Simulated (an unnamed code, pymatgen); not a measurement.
## Indexing a powder pattern

Radiation: neutrons of λ = 1.494 Å. One phase. Its formula is Tl3Te.

Calculated pattern (pymatgen): kinematic powder neutron diffraction, constant wavelength, bound coherent scattering lengths of natural elements, Lorentz factor 1/(sin² θ cos θ), nuclear scattering alone, isotropic B of 0.62 Å² (Tl) and 1.04 Å² (Te). Listed are lines of intensity 2 or more between 0° and 80°.

```
2θ (°)   d (Å)      I
19.256  4.4665    2.1
29.720  2.9127  100.0
32.570  2.6639   20.9
35.359  2.4598   35.6
48.832  1.8072   38.3
50.869  1.7393   17.7
56.364  1.5817   29.3
60.030  1.4933   52.3
61.717  1.4564   24.9
68.228  1.3319    5.2
74.800  1.2299    9.0
79.253  1.1712   16.4
79.339  1.1702   32.8
```

Q: What are the crystal system, the lattice parameters and the possible space groups?

The lines index on tetragonal axes, where 1/d² = (h² + k²)/a² + l²/c². Least squares over the listed lines gives 1/a² = 0.041320 and 1/c² = 0.008808 Å⁻².

| 2θ (°) | 1/d² obs | hkl | 1/d² calc |
| --- | --- | --- | --- |
| 19.256 | 0.05013 | 101 | 0.05013 |
| 29.720 | 0.11787 | 112 | 0.11787 |
| 32.570 | 0.14092 | 004 | 0.14092 |
| 35.359 | 0.16528 | 200 | 0.16528 |
| 48.832 | 0.30621 | 204 | 0.30620 |
| 50.869 | 0.33055 | 220 | 0.33056 |
| 56.364 | 0.39971 | 116 | 0.39971 |
| 60.030 | 0.44843 | 312 | 0.44843 |
| 61.717 | 0.47147 | 224 | 0.47148 |
| 68.228 | 0.56369 | 008 | 0.56368 |
| 74.800 | 0.66111 | 400 | 0.66111 |
| 79.253 | 0.72896 | 208 | 0.72896 |
| 79.339 | 0.73028 | 316 | 0.73027 |

Cell: a = 4.9195 Å, c = 10.6555 Å; volume 257.9 Å³.

All indices obey h+k+l=2n, so the lattice is body-centred (I). The space group sets no further condition on zones or rows. Absences alone leave I4, I-4, I4/m, I422, I4mm, I-4m2, I-42m and I4/mmm; intensities must choose among them. The listed lines don't settle it: they also obey conditions that the true group lacks (for one, hk0: k=2n; hhl: 2h+l=4n), since the lines that break them are weak, overlapped or out of range. Groups such as I4_1/amd, I4_1md, I-42d, I4_1/a, I4_1 and I4_122, each with conditions of its own, can't be excluded from this list.

In the model, 2 formula units of Tl3Te fill the cell, 32.2 Å³ a site, density 9.54 g/cm³.

The structure behind the pattern is Tl3Te in I4/mmm (no. 139):

```csv
site,atom,x,y,z
2b,Tl,1/2,1/2,0
4d,Tl,1/2,0,1/4
2a,Te,0,0,0
```

The structure is made up (other elements in a known structure type) and was relaxed with DFT (r2SCAN) in that symmetry; it need not be stable.

What the underlying runs cost (Tl3Te), all on 4 threads of Arm Neoverse V2, shared host:

| program | run | level | atoms | k-mesh | cutoff | wall time |
| --- | --- | --- | --- | --- | --- | --- |
| pymatgen | neutron powder pattern | – | – | – | – | 1.1 s |
| unnamed code | cell relaxation | r2SCAN | 4 | 8×8×8 | 500 eV | 26 s |

[Logs are printed without paths, hosts, clocks, repeated set-up lines and the standing remarks that a program may print on its own settings, such as how far it seeks lower states.]

[A formula made up here can match a known compound.]
